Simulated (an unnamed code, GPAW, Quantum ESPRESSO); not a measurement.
**The valence band of LiPS3 as photoemission sees it**

What would valence photoemission of LiPS3 look like, and what sets its shape?

Main program and level: unnamed code, Quantum ESPRESSO 7.5 and GPAW 26.7.0; DFT, PBEsol, plane-wave PAW, default files, scalar-relativistic, in the first sound run; inputs show where later runs differ.

This is a report of a sequence of runs, with most program output left out.

## Step 1: Starting point

Symmetry: C2/m, No. 12, monoclinic system. Conventional cell: a = 11.116 Å, b = 7.007 Å, c = 6.525 Å, α = 90.00°, β = 125.57°, γ = 90.00°. S has 1 P at 1.96 Å and 2 Li at 2.56 Å nearest. S has 1 P at 1.98 Å and 2 Li at 2.60 Å nearest. S has 2 P at 2.14 Å nearest. P has 4 S at 1.96 to 2.14 Å nearest. Li has 4 S at 2.56 to 2.60 Å nearest. Farther neighbours and most contacts between anions are not listed.

Structure file:

```cif
data_structure
_symmetry_space_group_name_H-M 'P 1'
_symmetry_Int_Tables_number 1
_cell_length_a 6.5699
_cell_length_b 6.5699
_cell_length_c 6.5251
_cell_angle_alpha 119.479
_cell_angle_beta 119.479
_cell_angle_gamma 64.453
_cell_volume 206.69
loop_
_atom_site_label
_atom_site_type_symbol
_atom_site_fract_x
_atom_site_fract_y
_atom_site_fract_z
_atom_site_occupancy
S1 S 0.68080 0.68080 0.06150 1
S2 S 0.31920 0.31920 0.93850 1
S3 S 0.80220 0.80220 0.67390 1
S4 S 0.19780 0.19780 0.32610 1
S5 S 0.77880 0.22120 0.50000 1
S6 S 0.22120 0.77880 0.50000 1
P7 P 0.84610 0.84610 0.41940 1
P8 P 0.15390 0.15390 0.58060 1
Li9 Li 0.24070 0.75930 0.00000 1
Li10 Li 0.75930 0.24070 0.00000 1
```

## Step 2: The base run

First the ground state, then the DOS by atom and shell, which the cross sections turn into spectra. The DOS is taken on a denser mesh than the density.

File input.yaml:

```yaml
crystal:
  lattice:
    - [5.5578, -3.5035, 0.0]
    - [5.5578, 3.5035, 0.0]
    - [-3.7957895619, 0.0, 5.3074392707]
  atoms:
    - { symbol: S, position: [0.6808, 0.6808, 0.0615] }
    - { symbol: S, position: [0.3192, 0.3192, 0.9385] }
    - { symbol: S, position: [0.8022, 0.8022, 0.6739] }
    - { symbol: S, position: [0.1978, 0.1978, 0.3261] }
    - { symbol: S, position: [0.7788, 0.2212, 0.5] }
    - { symbol: S, position: [0.2212, 0.7788, 0.5] }
    - { symbol: P, position: [0.8461, 0.8461, 0.4194] }
    - { symbol: P, position: [0.1539, 0.1539, 0.5806] }
    - { symbol: Li, position: [0.2407, 0.7593, 0.0] }
    - { symbol: Li, position: [0.7593, 0.2407, 0.0] }
kpoints:
  mp_grid: { grid: [4, 4, 4] }
  band_path:
    path:
      - [[0.0, 0.0, 0.0], [-0.400156, 0.400156, 0.0]]
      - [[-0.599844, -0.400156, 0.0], [-0.5, -0.5, 0.0], [0.0, 0.0, 0.0], [-0.5, -0.5, 0.5], [-0.748644, -0.251356, 0.5]]
      - [[-0.251356, 0.251356, 0.5], [0.0, 0.0, 0.5], [0.0, 0.0, 0.0]]
      - [[-0.5, 0.0, 0.5], [0.0, 0.0, 0.0], [-0.5, 0.0, 0.0]]
    npoints: 10
scf:
  occupations: { method: fermi_dirac, width: 0.02 }
  n_extra_bands: 24
hamiltonian:
  xc: pbesol
  pseudopotentials: { kind: paw }
output:
  forces: true
  stress: true
  dos:
    projected: true
    de: 0.05
    e_range: [-36, 12]
    nscf_kmesh: { grid: [8, 8, 8] }
  fatbands: true
```

Started as:

```bash
$ dft run input.yaml --threads 2 --pin off --max-ram 6144MiB --backend cpu --events-out ev --progress --plain --runs-dir out
```

It took 67 s on 2 threads of Arm Neoverse V1, shared host; peak memory 0.91 GiB.

This step gave:

```yaml
free_energy: -7201.3127 eV
fermi_energy: 4.664 eV
symmetry_operations: 4
pressure: 0.8254 GPa
gap_on_the_k_mesh: 1.784 eV
zero_of_energy: valence-band maximum
share_of_occupied_states_in_no_projected_shell: 0.0167 of the occupied states in the window
gap_on_the_path: 1.784 eV
least_direct_gap_on_the_path: 2.168 eV
valence_top_on_path: 0 eV
```

The electronic bands at the labelled points (eV, zero at the valence-band maximum; v1 is the highest filled band, c1 the lowest empty one):

```csv
point,v4,v3,v2,v1,c1,c2,c3,c4
Γ,-0.82,-0.55,-0.46,0.00,2.18,2.68,3.10,3.86
halfway,-1.12,-1.11,-0.33,-0.17,2.33,2.69,3.35,3.60
C,-1.11,-1.10,-0.77,-0.19,2.56,3.01,3.34,3.95
jump to C2,-1.11,-1.10,-0.77,-0.19,2.56,3.01,3.34,3.95
halfway,-1.22,-1.11,-0.62,-0.23,2.57,3.11,3.33,4.05
Y2,-1.27,-1.11,-0.55,-0.26,2.57,3.15,3.32,4.09
halfway,-0.79,-0.73,-0.53,-0.27,2.12,2.94,3.00,4.18
Γ,-0.82,-0.55,-0.46,0.00,2.18,2.68,3.10,3.86
halfway,-1.25,-0.59,-0.32,-0.15,2.28,2.85,3.13,4.10
M2,-0.80,-0.72,-0.72,-0.48,2.55,2.85,3.52,3.82
halfway,-0.93,-0.84,-0.68,-0.58,2.48,2.81,3.39,4.11
D,-1.18,-0.91,-0.75,-0.68,2.28,2.56,3.23,4.35
jump to D2,-1.18,-0.91,-0.75,-0.68,2.28,2.56,3.23,4.35
halfway,-0.88,-0.88,-0.79,-0.63,1.96,2.46,2.99,4.34
A,-0.79,-0.73,-0.73,-0.65,1.78,2.63,2.75,4.05
halfway,-0.80,-0.62,-0.42,-0.41,1.91,2.77,2.84,3.82
Γ,-0.82,-0.55,-0.46,0.00,2.18,2.68,3.10,3.86
jump to L2,-0.94,-0.74,-0.64,-0.35,2.16,3.10,3.14,4.29
halfway,-0.98,-0.74,-0.37,-0.23,2.15,2.86,3.15,3.88
Γ,-0.82,-0.55,-0.46,0.00,2.18,2.68,3.10,3.86
halfway,-1.13,-0.69,-0.39,-0.25,2.09,2.80,3.17,3.80
V2,-1.07,-0.71,-0.68,-0.48,1.98,2.93,3.22,3.78
```

Of the projections kept (S s, S p, P s, P p, Li s, not projected), the largest for each band there; the rest of the weight can lie on other orbitals:

```csv
point,v4,v3,v2,v1,c1,c2,c3,c4
Γ,S p 0.94,S p 0.94,S p 0.94,S p 0.99,S p 0.55,P p 0.47,S p 0.41,S p 0.33
C,S p 0.96,S p 0.93,S p 0.97,S p 0.98,S p 0.58,P p 0.41,S p 0.44,S p 0.34
C2,S p 0.96,S p 0.93,S p 0.97,S p 0.98,S p 0.58,P p 0.41,S p 0.44,S p 0.34
Y2,S p 0.98,S p 0.95,S p 0.97,S p 0.98,S p 0.57,P p 0.40,S p 0.43,P p 0.34
Γ,S p 0.94,S p 0.94,S p 0.94,S p 0.99,S p 0.55,P p 0.47,S p 0.41,S p 0.33
M2,S p 0.94,S p 0.95,S p 0.97,S p 0.97,S p 0.54,S p 0.48,P p 0.45,P p 0.33
```

The DOS has structure finer than the step of the table below, so its rows give means over 1 eV, whole bins alone (the curve runs from -17.7 to 9.56 eV). Peaks (eV: height): total -14.5: 11.6, -12.9: 12.9, -12.7: 13.1, -12.2: 22.6; S 3p -2.4: 9.14, -1.3: 8.69, -0.6: 9.04, -0.4: 9.21; S 3s -14.5: 4.74, -12.9: 9.83, -12.7: 9.22, -12.2: 16.5; P 3p -12.7: 2.95, -12.2: 5.24, -6.0: 3.25, 4.4: 2.82; P 3s -16.1: 3.80, -14.5: 4.36, -8.6: 1.73, 3.2: 1.37.

* holds the states left over by the projection beside any projected weight of its own. The DOS by E, zero at the valence-band maximum; means over each step; values in states/eV/cell:

```csv
E (eV),total,S 3p,S 3s,P 3p,P 3s,Li 2p*,Li 2s
-17,0,0,0,0,0,0,0
-16,2.00,0.262,0.834,0.0771,0.748,0,0.0656
-15,1.17,0.164,0.477,0.0490,0.439,0,0.0312
-14,0.830,0.115,0.342,0.0334,0.317,0,0.0149
-13,4.06,0.0740,2.99,0.870,0.0510,0,0.0492
-12,3.94,0.0755,2.85,0.911,0.00295,0,0.0728
-11,0,0,0,0,0,0,0
-10,0,0,0,0,0,0,0
-9,1.90,0.502,0.770,0.129,0.448,0.0161,0.0338
-8,0.471,0.159,0.185,0.0100,0.0887,0.00379,0.0251
-7,1.63,0.545,0.747,0.0156,0.264,0.0174,0.0407
-6,2.79,1.49,0.143,1.09,0.0132,0.0445,0.00588
-5,4.26,2.48,0.595,1.05,0.0245,0.0643,0.0459
-4,3.51,2.11,0.353,0.913,0.00215,0.0578,0.0696
-3,3.68,2.87,0.205,0.401,0.00463,0.0775,0.124
-2,7.37,6.71,0.119,0.116,0.0175,0.265,0.134
-1,8.21,7.78,0.0571,0.0805,0.0163,0.222,0.0548
0,2.19,2.11,0.0153,0.0166,0.00655,0.0334,0.00591
1,0,0,0,0,0,0,0
2,1.92,0.981,0.0249,0.368,0.369,0.165,0.0129
3,4.07,1.63,0.192,0.901,0.575,0.694,0.0781
4,3.89,1.31,0.153,1.31,0.0997,0.876,0.136
5,5.41,1.46,0.313,1.40,0.166,1.79,0.280
6,5.39,0.753,0.156,0.590,0.0639,3.25,0.580
7,7.20,0.577,0.109,0.267,0.0723,5.38,0.798
8,6.32,0.367,0.0596,0.147,0.0313,5.15,0.571
9,7.23,0.293,0.0494,0.131,0.0140,6.41,0.339
```

This run's widths, added to any smearing of the DOS itself: Gaussian 0.3 eV, Lorentzian 0.05 eV plus 0.03 an eV of depth. The intensity by binding energy, zero at the valence-band maximum; values in % of the maximum within 13 eV:

```csv
binding energy (eV),21.2 eV,40.8 eV,600 eV,1486.7 eV,5950 eV
-1,0.759,0.906,0.864,0.516,0.257
0,11.5,11.6,11.2,5.93,2.01
1,94.6,94.8,91.0,47.8,15.7
2,78.1,80.7,76.4,41.0,14.6
3,31.2,36.3,33.0,18.7,8.12
4,18.5,27.4,24.3,15.2,8.61
5,32.8,52.0,47.0,31.1,19.4
6,27.4,41.7,34.2,19.4,8.69
7,7.18,23.4,24.1,21.9,20.0
8,2.96,10.2,10.2,9.27,8.49
9,4.78,19.8,20.0,18.6,17.4
10,0.454,2.99,3.06,2.89,2.76
11,0.225,5.02,5.24,5.16,5.09
12,-,52.6,55.5,55.4,55.4
13,-,65.3,69.3,69.7,69.9
14,-,14.8,15.1,15.0,14.8
15,-,14.3,14.4,14.2,13.9
16,-,28.2,28.3,28.1,27.5
17,-,5.20,5.23,5.18,5.08
```

Maxima picked by a test of local sharpness, so broad peaks and shoulders can be missing; peaks within 0.45 eV of a curve's cut are left out. Valence peaks, by row, the first 40 of 51 rows:

```csv
photon energy (eV),binding energy (eV),height (% of the maximum within 13 eV),main shell,its share (%)
21.2,8.663,10.58,S 3p,84.27
21.2,7.263,11.67,S 3p,91.54
21.2,6.013,27.97,S 3p,77.53
21.2,5.113,34.46,S 3p,85.45
21.2,4.413,52.72,S 3p,85.3
21.2,3.413,31.36,S 3p,87.25
21.2,2.213,83.02,S 3p,97.87
21.2,0.8129,100,S 3p,99.15
40.8,16.16,35.1,S 3s,45.35
40.8,14.51,38.95,S 3s,46.26
40.8,12.36,95.1,S 3s,78.65
40.8,8.663,44.16,S 3s,46.37
40.8,7.263,40.01,S 3s,51.22
40.8,6.013,42.45,S 3p,49.75
40.8,5.113,55.11,S 3p,52.02
40.8,4.413,76.44,S 3p,57.27
40.8,3.413,45.08,S 3p,59.08
40.8,2.213,86.36,S 3p,91.58
40.8,0.8129,100,S 3p,96.51
600,16.16,35.22,S 3s,53.1
600,14.51,39.29,S 3s,53.86
600,12.36,100,S 3s,87.86
600,8.663,44.7,S 3s,53.82
600,7.263,41.44,S 3s,58.1
600,6.013,34.75,S 3p,58.97
600,5.163,50.08,S 3p,55.34
600,4.413,67.15,S 3p,63.26
600,3.413,40.53,S 3p,63.77
600,2.213,81.57,S 3p,94.09
600,0.8129,96.11,S 3p,97.43
1487,16.16,34.96,S 3s,57.02
1487,14.51,38.89,S 3s,58.01
1487,12.36,100,S 3s,93.67
1487,8.663,41.71,S 3s,61.49
1487,7.263,38.04,S 3s,67.47
1487,6.013,19.58,S 3p,53.91
1487,5.163,33.45,S 3s,44.05
1487,4.413,41.13,S 3p,53.2
1487,3.413,25.22,S 3p,52.81
1487,2.213,43.94,S 3p,89.99
```

The intensity has structure finer than the step of the table below, so its rows give means over 1 eV, whole bins alone (the curve runs from -17.7 to 1.46 eV). Peaks (eV: height): S K-beta -1.1: 99.9; S K-beta, E along x -4.6: 40.6, -1.0: 97.0; S K-beta, E along y -1.1: 128; S K-beta, E along z -4.5: 59.3, -2.1: 82.6; S L2,3 -12.5: 99.9, -7.3: 21.2.

Shapes are the site's partial DOS without matrix elements, which overweights lines from ligand s bands. The intensity by emission energy less the core level's binding energy, zero at the valence-band maximum; means over each step; 7 of 10 lines; values in % of the unpolarised maximum:

```csv
emission energy less the core level's binding energy (eV),S K-beta,"S K-beta, E along x","S K-beta, E along y","S K-beta, E along z","S L2,3",P K-beta,"P K-beta, E along x"
-17,1.39,0.936,1.82,1.42,6.35,3.72,7.10
-16,2.45,1.75,3.04,2.56,14.7,6.65,13.2
-15,2.56,3.09,1.32,3.25,14.1,9.28,15.4
-14,2.32,3.00,0.868,3.08,19.7,20.1,23.8
-13,1.81,1.84,1.18,2.42,70.1,64.3,61.1
-12,1.72,1.84,1.08,2.22,63.7,62.1,46.4
-11,1.37,1.61,0.996,1.51,8.62,16.7,12.4
-10,2.19,3.05,1.35,2.18,3.53,7.76,8.62
-9,5.81,9.46,2.50,5.47,14.3,11.3,20.1
-8,8.33,9.66,7.09,8.23,15.4,12.1,16.5
-7,12.4,13.5,12.4,11.3,15.4,27.6,15.0
-6,23.9,29.5,18.8,23.3,7.43,80.6,57.7
-5,36.4,37.0,21.0,51.2,14.7,96.7,121
-4,37.2,31.4,33.0,47.1,9.88,78.8,90.8
-3,53.6,37.4,68.7,54.5,5.56,39.2,22.3
-2,88.3,82.4,103,79.8,3.30,16.5,15.6
-1,95.9,93.7,120,74.0,1.87,10.1,10.2
0,45.2,46.3,50.3,38.9,0.682,4.76,4.52
```

Recipe: projected DOS times atomic cross section and asymmetry factor (unpolarised light, 54.7° from the beam), occupied states only, Fermi edge at 77 K, a Lorentzian width of 0.05 eV growing by 0.03 eV per eV of binding energy, and a resolution of 0.3 eV. Curves are cut 10 eV under the photon energy, above any shell that the free atom's threshold puts out of reach, or at the lower edge of the window: 11.2 eV at 21.2 eV, 17.8 eV at 40.8 eV, 17.8 eV at 600 eV, 17.8 eV at 1486.7 eV and 17.8 eV at 5950 eV. A star in tables and legends marks shells that hold the states left over by the projection (1.7 % of the filled ones), a stand-in for orbitals that the files don't project on. Matrix elements of the solid and inelastic losses aren't modelled, nor non-dipole terms, which matter above 3 keV.

Share of each shell in the spectrum's area (%), by photon energy:

```csv
shell,21.2 eV,40.8 eV,600 eV,1486.7 eV,5950 eV
S 3s,0.0,29.9,36.3,51.8,72.5
S 3p,93.9,50.1,50.2,34.6,13.9
P 3s,0.2,7.0,6.5,9.0,11.9
P 3p,4.9,11.5,7.0,4.5,1.7
```

Cross sections used, in Mb an electron:

```csv
shell,21.2 eV,40.8 eV,600 eV,1486.7 eV,5950 eV
S 3s,-,0.21,0.0063,9.8e-4,3.4e-5
S 3p,1.1,0.14,0.0034,2.5e-4,2.5e-6
P 3s,0.075,0.21,0.0049,7.5e-4,2.4e-5
P 3p,0.40,0.15,0.0022,1.6e-4,1.5e-6
```

At this level the gap is 1.78 eV on the path.

(Part 1 of 3 ends here.)

[Logs are printed without paths, hosts, clocks, repeated set-up lines and the standing remarks that a program may print on its own settings, such as how far it seeks lower states.]

[Hosts, paths, dates, database ids (printed as entryN), source tags and the programs' standing remarks are cut or masked in the printed files.]

[Maps of the electrostatic potential energy from the unnamed code leave out the sawtooth potential of an applied field or a dipole correction, so their vacuum need not be flat; work functions include it.]

[Peak lists hold at most the 14 tallest peaks of each spectrum; further lines can be left out.]
